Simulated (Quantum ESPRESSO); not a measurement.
# LaP (invented, zincblende type): band edges, effective masses and transport, part 3 of 6

Wanted: the gap, valleys, effective masses and constant-relaxation-time transport of LaP (invented, zincblende type).

Quantum ESPRESSO 7.5; DFT PBE, scalar-relativistic, plane waves, SSSP efficiency pseudopotentials.

So far, gap on the ground-state mesh (eV): step 2 (a first look on a coarse mesh) 1.42; step 3 (relaxation) 1.55. The relaxed cell has a = 6.628 Å (conventional setting).

## Step 4: Ground state

The self-consistent density of the unstrained cell, on which its band runs build.

scf.in

```
&control
   calculation = 'scf'
   prefix = 'x'
   outdir = './tmp'
   pseudo_dir = './pseudo'
   tprnfor = .true.
   tstress = .true.
/
&system
   ibrav = 0
   nat = 2
   ntyp = 2
   ecutwfc = 45.0
   ecutrho = 360.0
   occupations = 'fixed'
   nbnd = 10
/
&electrons
   conv_thr = 1.0d-12
   mixing_beta = 0.7
   electron_maxstep = 100
/
ATOMIC_SPECIES
 La    138.9055  La.upf
 P      30.9738  P.upf
CELL_PARAMETERS angstrom
     0.000000000    3.314204307    3.314204307
     3.314204307    0.000000000    3.314204307
     3.314204307    3.314204307    0.000000000
ATOMIC_POSITIONS crystal
 La     0.000000000   0.000000000   0.000000000
 P      0.250000000   0.250000000   0.250000000
K_POINTS automatic
 6 6 6 0 0 0
```

Launch:

```console
$ OMP_NUM_THREADS=1 mpirun -n 4 pw.x -nk 4 -in scf.in > scf.out
```

The program printed:

```text
[banner, memory and clock lines left out]
Program PWSCF v.7.5

     file La.upf: wavefunction(s)  6S 0P 5D 0D 4F 0F renormalized
     Message from routine setup:
     using ibrav=0 with symmetry is DISCOURAGED, use correct ibrav instead

     G-vector sticks info

     bravais-lattice index     =            0
     lattice parameter (alat)  =       8.8571  a.u.
     unit-cell volume          =     491.3200 (a.u.)^3
     number of atoms/cell      =            2
     number of atomic types    =            2
     number of electrons       =        16.00
     number of Kohn-Sham states=           10
     kinetic-energy cutoff     =      45.0000  Ry
     charge density cutoff     =     360.0000  Ry
     scf convergence threshold =      1.0E-12
     mixing beta               =       0.7000
     number of iterations used =            8  plain     mixing
     Exchange-correlation= PBE
                           (   1   4   3   4   0   0   0)

     celldm(1)=   8.857133  celldm(2)=   0.000000  celldm(3)=   0.000000
     celldm(4)=   0.000000  celldm(5)=   0.000000  celldm(6)=   0.000000

     crystal axes: (cart. coord. in units of alat)
               a(1) = (   0.000000   0.707107   0.707107 )
               a(2) = (   0.707107   0.000000   0.707107 )
               a(3) = (   0.707107   0.707107   0.000000 )

     reciprocal axes: (cart. coord. in units 2 pi/alat)
               b(1) = ( -0.707107  0.707107  0.707107 )
               b(2) = (  0.707107 -0.707107  0.707107 )
               b(3) = (  0.707107  0.707107 -0.707107 )

     PseudoPot. # 1 for La read from file:
     ./pseudo/La.upf
     Pseudo is Projector augmented-wave + core cor, Zval = 11.0
     Shape of augmentation charge: BESSEL
     Using radial grid of 1101 points,  8 beta functions with:
                l(1) =   0
                l(2) =   0
                l(3) =   1
                l(4) =   1
                l(5) =   2
                l(6) =   2
                l(7) =   3
                l(8) =   3
     Q(r) pseudized with 0 coefficients

     PseudoPot. # 2 for P  read from file:
     ./pseudo/P.upf
     Pseudo is Ultrasoft + core correction, Zval =  5.0
     Using radial grid of 1147 points,  6 beta functions with:
                l(1) =   0
                l(2) =   0
                l(3) =   1
                l(4) =   1
                l(5) =   2
                l(6) =   2
     Q(r) pseudized with 0 coefficients

     atomic species   valence    mass     pseudopotential
     La               11.00   138.90550     La( 1.00)
     P                 5.00    30.97380     P ( 1.00)

     24 Sym. Ops. (no inversion) found

   Cartesian axes

     site n.     atom                  positions (alat units)
         1        La     tau(   1) = (   0.0000000   0.0000000   0.0000000  )
         2        P      tau(   2) = (   0.3535534   0.3535534   0.3535534  )

     number of k points=    16
                       cart. coord. in units 2pi/alat
        k(    1) = (   0.0000000   0.0000000   0.0000000), wk =   0.0092593
        k(    2) = (   0.1178511   0.1178511  -0.1178511), wk =   0.0740741
        k(    3) = (   0.2357023   0.2357023  -0.2357023), wk =   0.0740741
        k(    4) = (  -0.3535534  -0.3535534   0.3535534), wk =   0.0370370
        k(    5) = (   0.2357023   0.0000000  -0.0000000), wk =   0.0555556
        k(    6) = (   0.3535534   0.1178511  -0.1178511), wk =   0.2222222
        k(    7) = (  -0.2357023  -0.4714045   0.4714045), wk =   0.2222222
        k(    8) = (  -0.1178511  -0.3535534   0.3535534), wk =   0.2222222
        k(    9) = (   0.0000000  -0.2357023   0.2357023), wk =   0.1111111
        k(   10) = (   0.4714045   0.0000000  -0.0000000), wk =   0.0555556
        k(   11) = (  -0.1178511  -0.5892557   0.5892557), wk =   0.2222222
        k(   12) = (  -0.0000000  -0.4714045   0.4714045), wk =   0.1111111
        k(   13) = (  -0.7071068   0.0000000   0.0000000), wk =   0.0277778
        k(   14) = (  -0.2357023  -0.4714045   0.7071068), wk =   0.2222222
        k(   15) = (  -0.1178511  -0.3535534   0.5892557), wk =   0.2222222
        k(   16) = (  -0.7071068   0.2357023   0.0000000), wk =   0.1111111

     Dense  grid:    56833 G-vectors     FFT dimensions: (  54,  54,  54)

     Smooth grid:    19987 G-vectors     FFT dimensions: (  40,  40,  40)

     Initial potential from superposition of free atoms

     starting charge      15.9913, renormalised to      16.0000

     negative rho (up, down):  3.651E-05 0.000E+00
     Starting wfcs are   36 randomized atomic wfcs
     Checking if some PAW data can be deallocated...

     per-process dynamical memory:    52.4 Mb

     Self-consistent Calculation

     iteration #  1     ecut=    45.00 Ry     beta= 0.70
     Davidson diagonalization with overlap
     ethr =  1.00E-02,  avg # of iterations =  1.6

     negative rho (up, down):  1.072E-04 0.000E+00

     total energy              =    -472.34194670 Ry
     estimated scf accuracy    <       0.23826968 Ry

     iteration #  2     ecut=    45.00 Ry     beta= 0.70
     Davidson diagonalization with overlap
     ethr =  1.49E-03,  avg # of iterations =  4.8

     negative rho (up, down):  3.279E-05 0.000E+00

     total energy              =    -472.40568167 Ry
     estimated scf accuracy    <       0.14121148 Ry

     iteration #  3     ecut=    45.00 Ry     beta= 0.70
     Davidson diagonalization with overlap
     ethr =  8.83E-04,  avg # of iterations =  2.9

     negative rho (up, down):  3.071E-05 0.000E+00

     total energy              =    -472.41993192 Ry
     estimated scf accuracy    <       0.01256756 Ry

     iteration #  4     ecut=    45.00 Ry     beta= 0.70
     Davidson diagonalization with overlap
     ethr =  7.85E-05,  avg # of iterations =  9.8

     negative rho (up, down):  6.316E-05 0.000E+00

     total energy              =    -472.42739415 Ry
     estimated scf accuracy    <       0.03607645 Ry

     iteration #  5     ecut=    45.00 Ry     beta= 0.70
     Davidson diagonalization with overlap
     ethr =  7.85E-05,  avg # of iterations =  6.4

     negative rho (up, down):  6.576E-05 0.000E+00

     total energy              =    -472.43907203 Ry
     estimated scf accuracy    <       0.00791489 Ry

     iteration #  6     ecut=    45.00 Ry     beta= 0.70
     Davidson diagonalization with overlap
     ethr =  4.95E-05,  avg # of iterations =  2.0

     negative rho (up, down):  4.218E-05 0.000E+00

     total energy              =    -472.43901732 Ry
     estimated scf accuracy    <       0.00139075 Ry

     iteration #  7     ecut=    45.00 Ry     beta= 0.70
     Davidson diagonalization with overlap
[...]
negative rho (up, down):  6.082E-05 0.000E+00

     total energy              =    -472.44027086 Ry
     estimated scf accuracy    <       0.00001412 Ry

     iteration # 12     ecut=    45.00 Ry     beta= 0.70
     Davidson diagonalization with overlap
     ethr =  8.82E-08,  avg # of iterations =  1.6

     negative rho (up, down):  6.726E-05 0.000E+00

     total energy              =    -472.44025649 Ry
     estimated scf accuracy    <       0.00002213 Ry

     iteration # 13     ecut=    45.00 Ry     beta= 0.70
     Davidson diagonalization with overlap
     ethr =  8.82E-08,  avg # of iterations =  5.8

     negative rho (up, down):  7.069E-05 0.000E+00

     total energy              =    -472.44028063 Ry
     estimated scf accuracy    <       0.00000983 Ry

     iteration # 14     ecut=    45.00 Ry     beta= 0.70
     Davidson diagonalization with overlap
     ethr =  6.14E-08,  avg # of iterations =  4.6

     negative rho (up, down):  7.417E-05 0.000E+00

     total energy              =    -472.44030462 Ry
     estimated scf accuracy    <       0.00006103 Ry

     iteration # 15     ecut=    45.00 Ry     beta= 0.70
     Davidson diagonalization with overlap
     ethr =  6.14E-08,  avg # of iterations =  4.1

     negative rho (up, down):  7.075E-05 0.000E+00

     total energy              =    -472.44029060 Ry
     estimated scf accuracy    <       0.00012909 Ry

     iteration # 16     ecut=    45.00 Ry     beta= 0.70
     Davidson diagonalization with overlap
     ethr =  6.14E-08,  avg # of iterations =  1.6

[...]
total energy              =    -472.44029344 Ry
     estimated scf accuracy    <       0.00009858 Ry

[...]
total energy              =    -472.44026764 Ry
[...]
iteration # 32     ecut=    45.00 Ry     beta= 0.70
     Davidson diagonalization with overlap
     ethr =  2.53E-12,  avg # of iterations =  1.8

[...]
total energy              =    -472.44026764 Ry
     estimated scf accuracy    <          1.3E-10 Ry

     iteration # 33     ecut=    45.00 Ry     beta= 0.70
     Davidson diagonalization with overlap
     ethr =  8.37E-13,  avg # of iterations =  6.4

[...]
total energy              =    -472.44026764 Ry
     estimated scf accuracy    <          5.2E-10 Ry

     iteration # 34     ecut=    45.00 Ry     beta= 0.70
     Davidson diagonalization with overlap
     ethr =  8.37E-13,  avg # of iterations =  2.8

     negative rho (up, down):  8.811E-05 0.000E+00

     total energy              =    -472.44026764 Ry
     estimated scf accuracy    <          1.7E-10 Ry

     iteration # 35     ecut=    45.00 Ry     beta= 0.70
     Davidson diagonalization with overlap
     ethr =  8.37E-13,  avg # of iterations =  1.0

     negative rho (up, down):  8.809E-05 0.000E+00

     total energy              =    -472.44026764 Ry
     estimated scf accuracy    <          1.4E-10 Ry

     iteration # 36     ecut=    45.00 Ry     beta= 0.70
     Davidson diagonalization with overlap
     ethr =  8.37E-13,  avg # of iterations =  1.0

     negative rho (up, down):  8.812E-05 0.000E+00

     total energy              =    -472.44026764 Ry
     estimated scf accuracy    <          1.7E-10 Ry

     iteration # 37     ecut=    45.00 Ry     beta= 0.70
     Davidson diagonalization with overlap
     ethr =  8.37E-13,  avg # of iterations =  3.4

     negative rho (up, down):  8.814E-05 0.000E+00

     total energy              =    -472.44026764 Ry
     estimated scf accuracy    <          3.5E-11 Ry

     iteration # 38     ecut=    45.00 Ry     beta= 0.70
     Davidson diagonalization with overlap
     ethr =  2.18E-13,  avg # of iterations =  4.8

     negative rho (up, down):  8.812E-05 0.000E+00

     total energy              =    -472.44026764 Ry
     estimated scf accuracy    <          4.6E-12 Ry

     iteration # 39     ecut=    45.00 Ry     beta= 0.70
     Davidson diagonalization with overlap
     ethr =  1.00E-13,  avg # of iterations =  2.9

     negative rho (up, down):  8.813E-05 0.000E+00

     End of self-consistent calculation

          k = 0.0000 0.0000 0.0000 (  2445 PWs)   bands (ev):

   -26.1759  -9.8301  -9.8301  -9.8301  -2.6973   4.4589   4.4589   4.4589
     7.4555   8.5537

          k = 0.1179 0.1179-0.1179 (  2535 PWs)   bands (ev):

   -26.1723  -9.9103  -9.8393  -9.8393  -2.5443   4.3132   4.5709   4.5709
     7.8658   8.3859

          k = 0.2357 0.2357-0.2357 (  2497 PWs)   bands (ev):

   -26.1649 -10.0624  -9.8577  -9.8577  -2.2660   4.3729   4.7691   4.7691
     8.1646   8.3257

          k =-0.3536-0.3536 0.3536 (  2512 PWs)   bands (ev):

   -26.1612 -10.1348  -9.8668  -9.8668  -2.1428   4.5931   4.8492   4.8492
     8.1693   8.3942

          k = 0.2357 0.0000-0.0000 (  2541 PWs)   bands (ev):

   -26.1710  -9.9152  -9.8531  -9.8531  -2.4926   4.1372   4.6923   4.6923
     7.8836   8.0723

          k = 0.3536 0.1179-0.1179 (  2514 PWs)   bands (ev):

   -26.1649 -10.0285  -9.8770  -9.8737  -2.2554   4.1019   4.8900   4.9334
     7.7408   8.2800

          k =-0.2357-0.4714 0.4714 (  2496 PWs)   bands (ev):

   -26.1600 -10.1137  -9.9072  -9.8805  -2.0840   4.4482   4.9134   5.0347
     7.8489   8.3232

          k =-0.1179-0.3536 0.3536 (  2497 PWs)   bands (ev):

   -26.1612 -10.0906  -9.9140  -9.8669  -2.1254   4.5310   4.7749   4.9266
     8.0248   8.2069

          k = 0.0000-0.2357 0.2357 (  2511 PWs)   bands (ev):

   -26.1674  -9.9899  -9.8808  -9.8463  -2.3494   4.2498   4.6990   4.7591
     8.1154   8.1244

          k = 0.4714 0.0000-0.0000 (  2494 PWs)   bands (ev):

   -26.1612 -10.0734  -9.8987  -9.8987  -2.1167   3.8427   5.2767   5.2767
     7.2822   8.3722

          k =-0.1179-0.5893 0.5893 (  2500 PWs)   bands (ev):

   -26.1575 -10.1174  -9.9368  -9.9078  -1.9870   3.9973   5.3929   5.4450
     7.3364   8.3107

          k =-0.0000-0.4714 0.4714 (  2512 PWs)   bands (ev):

   -26.1575 -10.0983  -9.9737  -9.8920  -1.9853   4.4182   5.0601   5.2595
     7.3465   8.3129

          k =-0.7071 0.0000 0.0000 (  2498 PWs)   bands (ev):

   -26.1563 -10.1472  -9.9213  -9.9213  -1.9489   3.7922   5.6758   5.6758
     7.3073   8.2850

          k =-0.2357-0.4714 0.7071 (  2492 PWs)   bands (ev):

   -26.1600 -10.0822  -9.9327  -9.8879  -2.0729   4.2189   4.9312   5.2583
     7.6365   8.2327

          k =-0.1179-0.3536 0.5893 (  2494 PWs)   bands (ev):

   -26.1575 -10.1027  -9.9600  -9.9013  -1.9852   4.6167   4.6708   5.4472
     7.3996   8.2705

          k =-0.7071 0.2357 0.0000 (  2520 PWs)   bands (ev):

   -26.1563 -10.1164  -9.9544  -9.9226  -1.9407   4.1893   5.1325   5.6813
     7.2296   8.2508

     highest occupied, lowest unoccupied level (ev):     5.6813    7.2296

!    total energy              =    -472.44026764 Ry
     estimated scf accuracy    <          7.2E-13 Ry

     The total energy is the sum of the following terms:
     one-electron contribution =     -14.42922045 Ry
     hartree contribution      =      13.58141532 Ry
     xc contribution           =     -17.50352048 Ry
     ewald contribution        =     -60.48301642 Ry
     one-center paw contrib.   =    -393.60592562 Ry

     convergence has been achieved in  39 iterations

     negative rho (up, down):  8.813E-05 0.000E+00

     Forces acting on atoms (cartesian axes, Ry/au):

     atom    1 type  1   force =    -0.00000000   -0.00000000   -0.00000000
     atom    2 type  2   force =    -0.00000000   -0.00000000    0.00000000

     Total force =     0.000000     Total SCF correction =     0.000000

     Computing stress (Cartesian axis) and pressure

     negative rho (up, down):  8.813E-05 0.000E+00
          total   stress  (Ry/bohr**3)                   (kbar)     P=       -0.05
  -0.00000033  -0.00000000   0.00000000           -0.05       -0.00        0.00
  -0.00000000  -0.00000033   0.00000000           -0.00       -0.05        0.00
   0.00000000   0.00000000  -0.00000033            0.00        0.00       -0.05

     XML data file, charge density, pseudopotentials, collected wavefunctions
```

It took 41 s on 4 MPI ranks of AMD EPYC 9R14 (Zen 4), shared host; peak memory 0.21 GiB; 2.7 min of CPU time.

At this level the gap is 1.55 eV on the k-mesh of the self-consistent run, which can miss the band edges.

(Part 3 of 6 ends here.)

[Launcher and loader lines and one remark on files are left out of these logs.]

[Logs are printed without paths, hosts, clocks, repeated set-up lines and the standing remarks that a program may print on its own settings, such as how far it seeks lower states.]

[Hosts, paths, dates, database ids (printed as entryN), source tags and the programs' standing remarks are cut or masked in the printed files.]
